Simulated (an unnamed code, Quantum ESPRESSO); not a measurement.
# Work-function anisotropy of Ir, part 3 of 6

Which face of Ir holds its electrons most tightly, and does packing explain the order?

Quantum ESPRESSO 7.5; plane-wave DFT, PBE, GBRV ultrasoft pseudopotentials; geometry and cross-check by the unnamed code with PAW datasets.

So far. Step 2 (Geometry from the unnamed code of (111)): The relaxation lowers the energy by 1 meV an atom. Held were the atoms numbered 3; the forces quoted are those on the free ones. Step 6 (Potential by pp.x of (111)): On (111) the work function under LDA lies +0.37 eV from PBE's.

**7. Relaxation with the unnamed code of (100)**

Level of this step: plane-wave DFT, PBE, unnamed-code PAW (unnamed code).

input.yaml

```yaml
crystal:
  lattice:
    - [2.7152900398, 0.0, 0.0]
    - [0.0, 2.7152900398, 0.0]
    - [0.0, 0.0, 23.68]
  atoms:
    - { symbol: Ir, position: [0.0, 0.0, 0.3378378378] }
    - { symbol: Ir, position: [0.5, 0.5, 0.4189189189] }
    - { symbol: Ir, position: [0.0, 0.0, 0.5] }
    - { symbol: Ir, position: [0.5, 0.5, 0.5810810811] }
    - { symbol: Ir, position: [0.0, 0.0, 0.6621621622] }
kpoints:
  mp_grid: { grid: [12, 12, 1] }
hamiltonian:
  xc: pbe
scf:
  occupations: { method: fermi_dirac, width: 0.1 }
  convergence: { dr2_threshold: 1.0e-08 }
efield:
  axis: 3
  dipole_correction: true
  ramp_position: 0.97
  ramp_width: 0.04
relax:
  f_tol: 0.01
  constraints: [{ sites: [2] }]
output:
  write_potential: true
  write_density: true
  volumetric_format: npy
```

Started as:

```console
dft run input.yaml --threads 4 --pin off --max-ram 8192MiB --backend cpu --events-out ev --progress --plain --runs-dir out
```

Numbers of over 12 decimals in the logs are rounded to 6 here.

Log:

```text
[...]
Crystal: 5 atoms, lattice volume = 174.588 Å³
Basis set: ecut = 420 eV, 3483 PW (Γ), exchange–correlation on 40×40×320 points (8 copies of the dense FFT grid, shifted against one another)
Bands: 51, of which v1, the nominal top of the filled ones, is band 43 counted from 1 (42 counted from 0)
Symmetry: 8 space group operations
k-points: 28 of 144
[...]
SCF iter   1: F=—  HF=-59673.958606 eV  |F-HF|=—  |Δ(HF+E_count)|=         —  Δρ=9.87e-3  dr2=1.92e0  ethr=1.77e-3  p=0.000 e·Å  D=4.44e-5 V/Å  ΔV_dip=-0.00 eV  dr2_dipole=4.64e-6  V_vac-E_F(+/−)=5.08/5.09 eV  ⟨swp⟩=8.2  Hψ=6115  notcnv=0
[...]
SCF iter   9: F=-59673.911076 eV  HF=-59673.911076 eV  |F-HF|=2.42e-8  |Δ(HF+E_count)|=   9.33e-8  Δρ=1.12e-6  dr2=1.83e-9  ethr=1.18e-11  p=-0.000 e·Å  D=-5.37e-7 V/Å  ΔV_dip=0.00 eV  dr2_dipole=1.81e-10  V_vac-E_F(+/−)=5.54/5.54 eV  ⟨swp⟩=10.8  Hψ=10821  notcnv=0
SCF 1 converged in 9 iterations: F = -59673.911076 eV  dr2 = 1.83e-9
[...]
relax step   1: F+E_penalty+E_count = -59673.91107644 eV  Δ(F+E_penalty+E_count) = +0.000e0 eV  max|allowed force component| = 1.146e0 eV/Å  Δτ_max = 0.0000 Å  (9 SCF iters, accepted)
[...]
SCF iter   9: F=-59673.890860 eV  HF=-59673.890860 eV  |F-HF|=6.61e-9  |Δ(HF+E_count)|=   1.94e-8  Δρ=7.74e-7  dr2=1.08e-9  ethr=1.18e-11  p=-0.000 e·Å  D=-7.90e-7 V/Å  ΔV_dip=0.00 eV  dr2_dipole=5.30e-12  V_vac-E_F(+/−)=5.58/5.58 eV  ⟨swp⟩=10.8  Hψ=10230  notcnv=0
SCF 2 converged in 9 iterations: F = -59673.890860 eV  dr2 = 1.08e-9
[...]
relax step   2: F+E_penalty+E_count = -59673.89086031 eV  Δ(F+E_penalty+E_count) = +2.022e-2 eV  max|allowed force component| = 1.398e0 eV/Å  Δτ_max = 0.0982 Å  (9 SCF iters, rejected (line search))
SCF iter   1: F=—  HF=-59673.995872 eV  |F-HF|=—  |Δ(HF+E_count)|=         —  Δρ=5.07e-3  dr2=8.61e-2  ethr=1.39e-3  p=0.000 e·Å  D=9.63e-7 V/Å  ΔV_dip=-0.00 eV  dr2_dipole=1.82e-9  V_vac-E_F(+/−)=5.59/5.59 eV  ⟨swp⟩=4.8  Hψ=3081  notcnv=0  defer=10
[...]
SCF iter   8: F=-59673.987476 eV  HF=-59673.987476 eV  |F-HF|=7.87e-9  |Δ(HF+E_count)|=   3.89e-8  Δρ=1.16e-6  dr2=3.91e-9  ethr=1.18e-11  p=0.000 e·Å  D=3.98e-8 V/Å  ΔV_dip=-0.00 eV  dr2_dipole=1.34e-10  V_vac-E_F(+/−)=5.55/5.55 eV  ⟨swp⟩=10.9  Hψ=10791  notcnv=0
SCF 3 converged in 8 iterations: F = -59673.987476 eV  dr2 = 3.91e-9
relax step   3: F+E_penalty+E_count = -59673.98747593 eV  Δ(F+E_penalty+E_count) = -7.640e-2 eV  max|allowed force component| = 1.222e-1 eV/Å  Δτ_max = 0.0440 Å  (8 SCF iters, accepted)
[...]
relax step   4: F+E_penalty+E_count = -59673.98611898 eV  Δ(F+E_penalty+E_count) = +1.357e-3 eV  max|allowed force component| = 1.222e-1 eV/Å  Δτ_max = 0.0279 Å  (8 SCF iters, rejected (line search))
SCF iter   1: F=—  HF=-59673.989304 eV  |F-HF|=—  |Δ(HF+E_count)|=         —  Δρ=1.36e-3  dr2=5.88e-3  ethr=1.10e-4  p=0.000 e·Å  D=8.29e-7 V/Å  ΔV_dip=-0.00 eV  dr2_dipole=2.23e-9  V_vac-E_F(+/−)=5.55/5.55 eV  ⟨swp⟩=3.0  Hψ=2805  notcnv=0  defer=10
[...]
SCF iter   7: F=-59673.988749 eV  HF=-59673.988749 eV  |F-HF|=2.07e-8  |Δ(HF+E_count)|=   1.71e-7  Δρ=1.30e-6  dr2=4.42e-9  ethr=1.18e-11  p=-0.000 e·Å  D=-9.28e-7 V/Å  ΔV_dip=0.00 eV  dr2_dipole=2.73e-10  V_vac-E_F(+/−)=5.55/5.55 eV  ⟨swp⟩=10.9  Hψ=10590  notcnv=0
SCF 5 converged in 7 iterations: F = -59673.988749 eV  dr2 = 4.42e-9
[...]
relax step   5: F+E_penalty+E_count = -59673.98874926 eV  Δ(F+E_penalty+E_count) = -1.273e-3 eV  max|allowed force component| = 4.936e-4 eV/Å  Δτ_max = 0.0117 Å  (7 SCF iters, accepted)
NSCF: frozen V_eff on 28 k-points
the band table was solved once a step of the walk had ended and its energy, with any forces and stress, was formed, with the checks that follow a solve (7040 applications of the Hamiltonian). They found nothing against the state; the energy, forces and stress were not computed again (output.eigenvalues in the input reference)
[...]
SCF converged after 7 iterations
Free energy (F): -59673.988749 eV
[...]
Internal energy: -59673.809151 eV  (E = F + TS)
E sigma→0 (E₀):  -59673.898950 eV
Entropy (-TS):   -0.179598 eV (-35.920 meV/atom)
Fermi energy:    7.124373 eV
Dipole field:    D = -0.000025 V/Å  (p = -0.000024 e·Å, saw-weighted, corrected)
Work function:   Φ+ = 5.5518 eV   Φ− = 5.5512 eV
[...]
--- Forces (eV/Å), atoms counted from 1 ---
  atom   1  Ir    -0.00000000     0.00000000    -0.00048895
  atom   2  Ir     0.00000000     0.00000000     0.00007587
  atom   3  Ir     0.00000000     0.00000000     0.00000231
  atom   4  Ir    -0.00000000    -0.00000000    -0.00007943
  atom   5  Ir     0.00000000    -0.00000000     0.00049357
  max |Σ_I F_I| component: 3.37e-6 eV/Å
--- Band table (eV; the first three rows and the last of 28) ---
  k-point 0: bands = [... 39 lower, 5.8777, 6.1787, 6.4908, 7.3058, 7.4403, 7.4403, 7.7128, 7.9931, ... 4 higher]
  k-point 1: bands = [... 39 lower, 6.0438, 6.4025, 6.5516, 6.6291, 6.8473, 7.3570, 7.7595, 7.7809, ... 4 higher]
  k-point 2: bands = [... 39 lower, 5.9254, 5.9886, 6.2115, 6.4129, 6.5899, 7.4742, 7.6080, 7.6656, ... 4 higher]
  k-point 27: bands = [... 39 lower, 7.8126, 8.5741, 8.5762, 8.7828, 9.2878, 9.2878, 10.2743, 10.2743, ... 4 higher]
--- Relaxed structure (5 steps of the walk, 3 accepted, 0 SCFs on fresh bases) ---
  F+E_penalty+E_count = -59673.98874926 eV   max|allowed force component| = 4.936e-4 eV/Å
  atoms:
    - { symbol: Ir, position: [2.281790636384318e-18, 0, 0.339185] }
    - { symbol: Ir, position: [0.500000, 0.500000, 0.416978] }
    - { symbol: Ir, position: [0.0, 0.0, 0.5] }
    - { symbol: Ir, position: [0.500000, 0.500000, 0.583022] }
    - { symbol: Ir, position: [-2.2817795733661597e-18, 0, 0.660815] }
```

The job ended after 34 s (4 threads of Arm Neoverse V1, shared host; peak memory 0.56 GiB).

Relaxation path:

```tsv
step	energy less that of the first step (eV)	largest force component (eV/Å)
1	0.0000	1.1464
2	0.0202	1.3980
3	-0.0764	0.1222
4	-0.0750	0.1222
5	-0.0777	0.0005
```

Relaxation steps 2, 4 were tried and not accepted.

Forces are held to the 8 operations that the run works with; a distortion that breaks them can't arise in this run.

The atoms that moved most (Å):

```tsv
atom	dx	dy	dz	length
Ir4	0.000	0.000	0.046	0.046
Ir2	0.000	0.000	-0.046	0.046
Ir1	0.000	0.000	0.032	0.032
Ir5	0.000	0.000	-0.032	0.032
```

The relaxed structure:

```xyz
5
Lattice="2.7153 0.0000 0.0000 0.0000 2.7153 0.0000 0.0000 0.0000 23.6800" Properties=species:S:1:pos:R:3
Ir    0.0000    0.0000    8.0319
Ir    1.3576    1.3576    9.8740
Ir    0.0000    0.0000   11.8400
Ir    1.3576    1.3576   13.8060
Ir    0.0000    0.0000   15.6481
```

The relaxation lowers the energy by 16 meV an atom. Held were the atoms numbered 3; the forces quoted are those on the free ones.

This step gave:

* free energy: -59673.9887 eV
* energy at zero smearing: -59673.8990 eV
* smearing term TS: 0.1796 eV
* Fermi energy: 7.124 eV
* symmetry operations: 8
* work function of the upper face: 5.552 eV
* work function of the lower face: 5.551 eV
* dipole along the normal: -2.39e-5 e·Å

**8. Self-consistent run of (100), PBE**

Level of this step: plane-wave DFT, PBE, GBRV ultrasoft pseudopotentials (Quantum ESPRESSO 7.5).

100.pbe.in

```
&control
  prefix = '100.pbe'
  outdir = './out'
  pseudo_dir = './pseudo'
  calculation = 'scf'
  tprnfor = .true.
/
&system
  ibrav = 0
  nat = 5
  ntyp = 1
  ecutwfc = 40
  ecutrho = 200
  occupations = 'smearing'
  smearing = 'mv'
  degauss = 0.02
/
&electrons
  conv_thr = 1e-07
  mixing_beta = 0.4
  electron_maxstep = 120
  mixing_mode = 'local-TF'
/
ATOMIC_SPECIES
  Ir  192.2170  ir_pbe_v1.2.uspp.F.UPF
CELL_PARAMETERS angstrom
  2.71529003980000 0.00000000000000 0.00000000000000
  0.00000000000000 2.71529003980000 0.00000000000000
  0.00000000000000 0.00000000000000 23.68000000000000
ATOMIC_POSITIONS crystal
  Ir  0.000000000000 -0.000000000000 0.339184510461
  Ir  0.500000000000 0.500000000000 0.416977937267
  Ir  0.000000000000 0.000000000000 0.500000000000
  Ir  0.500000000000 0.500000000000 0.583022065337
  Ir  -0.000000000000 0.000000000000 0.660815496068
K_POINTS automatic
  12 12 1 0 0 0
```

Started as:

```console
OMP_NUM_THREADS=1 mpirun -n 4 pw.x -nk 4 -in 100.pbe.in > 100.pbe.out
```

Log:

```text
[banner, memory and clock lines left out]
Program PWSCF v.7.5 starts
[citation notice left out]

[...]
Message from routine setup:
[...]
bravais-lattice index     =            0
     lattice parameter (alat)  =       5.1312  a.u.
     unit-cell volume          =    1178.1776 (a.u.)^3
     number of atoms/cell      =            5
     number of atomic types    =            1
     number of electrons       =        75.00
     number of Kohn-Sham states=           46
     kinetic-energy cutoff     =      40.0000  Ry
     charge density cutoff     =     200.0000  Ry
     scf convergence threshold =      1.0E-07
     mixing beta               =       0.4000
     number of iterations used =            8  local-TF  mixing
     Exchange-correlation= SLA  PW   PBE  PBE
                           (   1   4   3   4   0   0   0)

[...]
PseudoPot. # 1 for Ir read from file:
     ./pseudo/ir_pbe_v1.2.uspp.F.UPF
     Pseudo is Ultrasoft + core correction, Zval = 15.0
     Generated by new atomic code, or converted to UPF format
     Using radial grid of  983 points,  7 beta functions with:
                l(1) =   0
                l(2) =   0
                l(3) =   1
                l(4) =   1
                l(5) =   1
                l(6) =   2
                l(7) =   2
     Q(r) pseudized with  8 coefficients,  rinner =    1.400   1.400   1.400
                                                       1.400   1.400

     atomic species   valence    mass     pseudopotential
     Ir               15.00   192.21700     Ir( 1.00)

     16 Sym. Ops., with inversion, found

[...]
number of k points=    28  Marzari-Vanderbilt smearing, width (Ry)=  0.0200
[...]
Dense  grid:    56453 G-vectors     FFT dimensions: (  24,  24, 216)

     Smooth grid:    40345 G-vectors     FFT dimensions: (  24,  24, 192)

     Initial potential from superposition of free atoms

     starting charge      72.4998, renormalised to      75.0000

     negative rho (up, down):  1.814E+00 0.000E+00
     Starting wfcs are   60 randomized atomic wfcs

     Self-consistent Calculation

     iteration #  1     ecut=    40.00 Ry     beta= 0.40
     Davidson diagonalization with overlap
     ethr =  1.00E-02,  avg # of iterations =  5.8

     negative rho (up, down):  1.632E+00 0.000E+00

     total energy              =    -908.98516596 Ry
     estimated scf accuracy    <      10.41931023 Ry

     iteration #  2     ecut=    40.00 Ry     beta= 0.40
[...]
negative rho (up, down):  1.510E+00 0.000E+00

[...]
total energy              =    -908.57910404 Ry
     estimated scf accuracy    <       2.05753442 Ry

     iteration #  3     ecut=    40.00 Ry     beta= 0.40
[...]
negative rho (up, down):  1.499E+00 0.000E+00

[...]
total energy              =    -908.67535685 Ry
     estimated scf accuracy    <       0.17459175 Ry

     iteration #  4     ecut=    40.00 Ry     beta= 0.40
[...]
negative rho (up, down):  1.529E+00 0.000E+00

[...]
total energy              =    -908.70519294 Ry
     estimated scf accuracy    <       0.01060138 Ry

     iteration #  5     ecut=    40.00 Ry     beta= 0.40
[...]
negative rho (up, down):  1.556E+00 0.000E+00

[...]
total energy              =    -908.70471030 Ry
     estimated scf accuracy    <       0.00411032 Ry

     iteration #  6     ecut=    40.00 Ry     beta= 0.40
[...]
negative rho (up, down):  1.565E+00 0.000E+00

[...]
total energy              =    -908.70440397 Ry
     estimated scf accuracy    <       0.00206871 Ry

[...]
iteration # 12     ecut=    40.00 Ry     beta= 0.40
[...]
c_bands:  1 eigenvalues not converged
[...]
negative rho (up, down):  1.543E+00 0.000E+00

[...]
total energy              =    -908.70310791 Ry
     estimated scf accuracy    <       0.00000723 Ry

     iteration # 13     ecut=    40.00 Ry     beta= 0.40
[...]
negative rho (up, down):  1.543E+00 0.000E+00

[...]
total energy              =    -908.70310909 Ry
     estimated scf accuracy    <       0.00000265 Ry

     iteration # 14     ecut=    40.00 Ry     beta= 0.40
[...]
negative rho (up, down):  1.543E+00 0.000E+00

[...]
total energy              =    -908.70310954 Ry
     estimated scf accuracy    <       0.00000015 Ry

     iteration # 15     ecut=    40.00 Ry     beta= 0.40
[...]
negative rho (up, down):  1.543E+00 0.000E+00

[...]
End of self-consistent calculation

          k = 0.0000 0.0000 0.0000 (  5083 PWs)   bands (ev):

   -43.2232 -43.0851 -42.8219 -42.8219 -42.7929 -42.7929 -42.7103 -42.5325
   -42.5325 -42.0916 -42.0863 -42.0520 -42.0520 -42.0517 -42.0517  -3.6404
    -2.3803  -0.8983  -0.4067  -0.2239  -0.1831   0.2746   1.4004   2.4612
     2.8797   3.2874   3.2874   4.0351   4.0351   4.1063   4.7423   5.1730
     5.4700   5.5131   5.5131   5.8127   6.1213   6.9330   7.0667   7.0667
     7.3897   7.6134   7.7673   7.9796   7.9796   8.5667

          k = 0.0000 0.0833 0.0000 (  5047 PWs)   bands (ev):

   -43.2143 -43.0876 -42.8490 -42.8422 -42.8171 -42.7897 -42.6944 -42.5601
   -42.5318 -42.0886 -42.0870 -42.0775 -42.0754 -42.0505 -42.0503  -3.4438
    -2.2072  -0.7435  -0.2638  -0.0790  -0.0322   0.4090   1.4852   2.4900
     2.9856   3.2397   3.3386   3.5594   4.0055   4.2014   4.5822   5.1488
     5.2145   5.4865   5.6779   6.0533   6.1990   6.2584   6.4792   7.0003
     7.3822   7.4035   7.6384   8.0531   8.4069   9.8072

[...]
the Fermi energy is     6.7559 ev

!    total energy              =    -908.70310959 Ry
     estimated scf accuracy    <          8.7E-09 Ry
     smearing contrib. (-TS)   =       0.00082022 Ry
     internal energy E=F+TS    =    -908.70392981 Ry

     The total energy is F=E-TS. E is the sum of the following terms:
     one-electron contribution =   -7231.45042833 Ry
     hartree contribution      =    3637.55527221 Ry
     xc contribution           =    -251.81935353 Ry
     ewald contribution        =    2937.01057983 Ry

     convergence has been achieved in  15 iterations

     negative rho (up, down):  1.543E+00 0.000E+00

     Forces acting on atoms (cartesian axes, Ry/au):

     atom    1 type  1   force =     0.00000000    0.00000000    0.00052872
     atom    2 type  1   force =     0.00000000    0.00000000    0.00019396
     atom    3 type  1   force =     0.00000000    0.00000000    0.00000000
     atom    4 type  1   force =     0.00000000    0.00000000   -0.00019396
     atom    5 type  1   force =     0.00000000    0.00000000   -0.00052872

     Total force =     0.000796     Total SCF correction =     0.000549
     SCF correction compared to forces is large: reduce conv_thr to get better values

[...]
```

Hardware: 4 MPI ranks.

Read from the output:

- free energy: -12363.5356 eV
- Fermi energy: 6.756 eV

**9. Potential by pp.x of (100)**

100.pbe.pot.in

```
&inputpp
  prefix = '100.pbe'
  outdir = './out'
  filplot = '100.pbe.pot.dat'
  plot_num = 11
/
```

Started as:

```console
OMP_NUM_THREADS=1 mpirun -n 4 pp.x -in 100.pbe.pot.in > 100.pbe.pot.out
```

Log:

```text
[banner, memory and clock lines left out]
Program POST-PROC v.7.5 starts
[citation notice left out]

[...]
./out/100.pbe.save/

[...]
negative rho (up, down):  1.543E+00 0.000E+00

     Calling punch_plot, plot_num =  11
     Writing data to file  100.pbe.pot.dat
     Message from routine chdens:
     namelist plot not found or invalid, exiting
```

Read from the output:

* work function of the upper face: 5.554 eV
* slope of the potential above: 1.99e-4 eV/Å
* upper vacuum line continued to the top atoms, over the Fermi level: 5.553 eV
* work function of the lower face: 5.554 eV
* slope of the potential below: -1.45e-4 eV/Å
* lower vacuum line continued to the bottom atoms, over the Fermi level: 5.554 eV

The potential energy, planar mean oscillates, so the rows of the table below give means over windows of 1.86 Å about each position, cut where the curve ends. Its maxima inside the range that stand out by 2 % of the span (Å: eV): 9.0: -5.17, 10.9: -3.69, 12.8: -3.69, 14.7: -5.17. Its minima: 8.0: -22.5, 9.9: -23.1, 11.8: -22.9, 13.8: -23.1, 15.7: -22.5.

Electrostatic potential energy of an electron; zero at the Fermi level. Table of potential energy, planar mean by z; means over each step:

z (Å), potential energy, planar mean (eV) and a bar from the least value:
```
     0.93        5.6 ##############################
     2.79        5.6 ##############################
     4.65        5.5 ##############################
     6.51        2.6 ##########################
     8.37      -14.3 #
    10.23      -14.1 #
    12.09      -14.1 #
    13.95      -14.6 
    15.81      -13.0 ##
    17.67        4.8 #############################
    19.53        5.5 ##############################
    21.39        5.6 ##############################
    23.25        5.6 ##############################
```

**10. Self-consistent run of (100), LDA**

Level of this step: plane-wave DFT, LDA, GBRV ultrasoft pseudopotentials (Quantum ESPRESSO 7.5).

100.lda.in, as its differences from the input of step 8:

```diff
@@ -1,3 +1,3 @@
 &control
-  prefix = '100.pbe'
+  prefix = '100.lda'
   outdir = './out'
@@ -24,3 +24,3 @@
 ATOMIC_SPECIES
-  Ir  192.2170  ir_pbe_v1.2.uspp.F.UPF
+  Ir  192.2170  ir_lda_v1.2.uspp.F.UPF
 CELL_PARAMETERS angstrom
```

Started as:

```console
OMP_NUM_THREADS=1 mpirun -n 4 pw.x -nk 4 -in 100.lda.in > 100.lda.out
```

Log:

```text
[banner, memory and clock lines left out]
Program PWSCF v.7.5 starts
[...]
Message from routine setup:
[...]
number of electrons       =        75.00
     number of Kohn-Sham states=           46
     kinetic-energy cutoff     =      40.0000  Ry
     charge density cutoff     =     200.0000  Ry
[...]
number of k points=    28  Marzari-Vanderbilt smearing, width (Ry)=  0.0200
[...]
Dense  grid:    56453 G-vectors     FFT dimensions: (  24,  24, 216)
[...]
negative rho (up, down):  1.774E+00 0.000E+00
     Starting wfcs are   60 randomized atomic wfcs
[...]
negative rho (up, down):  1.597E+00 0.000E+00
[...]
estimated scf accuracy    <       9.48854303 Ry
[...]
negative rho (up, down):  1.479E+00 0.000E+00
[...]
estimated scf accuracy    <       2.02943259 Ry
[...]
negative rho (up, down):  1.481E+00 0.000E+00
[...]
estimated scf accuracy    <       0.13530687 Ry
[...]
negative rho (up, down):  1.522E+00 0.000E+00
[...]
estimated scf accuracy    <       0.01257521 Ry
[...]
negative rho (up, down):  1.539E+00 0.000E+00
[...]
estimated scf accuracy    <       0.00617733 Ry
[...]
negative rho (up, down):  1.546E+00 0.000E+00
[...]
estimated scf accuracy    <       0.00479695 Ry
[...]
negative rho (up, down):  1.544E+00 0.000E+00
[...]
estimated scf accuracy    <       0.00357143 Ry
[...]
negative rho (up, down):  1.551E+00 0.000E+00
[...]
estimated scf accuracy    <       0.00290607 Ry
[...]
negative rho (up, down):  1.535E+00 0.000E+00
[...]
estimated scf accuracy    <       0.00434439 Ry
[...]
negative rho (up, down):  1.509E+00 0.000E+00
[...]
estimated scf accuracy    <       0.00174578 Ry
[...]
negative rho (up, down):  1.509E+00 0.000E+00
[...]
estimated scf accuracy    <       0.00004636 Ry
[...]
negative rho (up, down):  1.509E+00 0.000E+00
[...]
estimated scf accuracy    <       0.00000204 Ry
[...]
negative rho (up, down):  1.509E+00 0.000E+00
[...]
estimated scf accuracy    <       0.00000105 Ry
[...]
negative rho (up, down):  1.509E+00 0.000E+00
[...]
estimated scf accuracy    <       0.00000020 Ry
[...]
negative rho (up, down):  1.509E+00 0.000E+00
[...]
the Fermi energy is     6.4035 ev
!    total energy              =    -909.17975144 Ry
     estimated scf accuracy    <          8.1E-09 Ry
     smearing contrib. (-TS)   =       0.00075400 Ry
     internal energy E=F+TS    =    -909.18050544 Ry
[...]
one-electron contribution =   -7232.54499548 Ry
     hartree contribution      =    3637.34555738 Ry
     xc contribution           =    -250.99164717 Ry
     ewald contribution        =    2937.01057983 Ry
     convergence has been achieved in  15 iterations
     negative rho (up, down):  1.509E+00 0.000E+00
[...]
Total force =     0.048036     Total SCF correction =     0.000334
[...]
```

Numbers from this step:

```
free energy  : -12370.0207 eV
Fermi energy : 6.404 eV
```

**11. Electrostatic potential of (100)**

100.lda.pot.in

```
&inputpp
  prefix = '100.lda'
  outdir = './out'
  filplot = '100.lda.pot.dat'
  plot_num = 11
/
```

Started as:

```console
OMP_NUM_THREADS=1 mpirun -n 4 pp.x -in 100.lda.pot.in > 100.lda.pot.out
```

Read from the output:

| Property | Result |
| --- | --- |
| work function of the upper face | 5.913 eV |
| slope of the potential above | 1.67e-4 eV/Å |
| upper vacuum line continued to the top atoms, over the Fermi level | 5.912 eV |
| work function of the lower face | 5.913 eV |
| slope of the potential below | -1.20e-4 eV/Å |
| lower vacuum line continued to the bottom atoms, over the Fermi level | 5.912 eV |

On (100) the work function under LDA lies +0.36 eV from PBE's.

(Part 3 of 6 ends here.)

[Logs are printed without paths, hosts, clocks, repeated set-up lines and the standing remarks that a program may print on its own settings, such as how far it seeks lower states.]

[Hosts, paths, dates, database ids (printed as entryN), source tags and the programs' standing remarks are cut or masked in the printed files.]

[Maps of the electrostatic potential energy from the unnamed code leave out the sawtooth potential of an applied field or a dipole correction, so their vacuum need not be flat; planar profiles and work functions include it.]
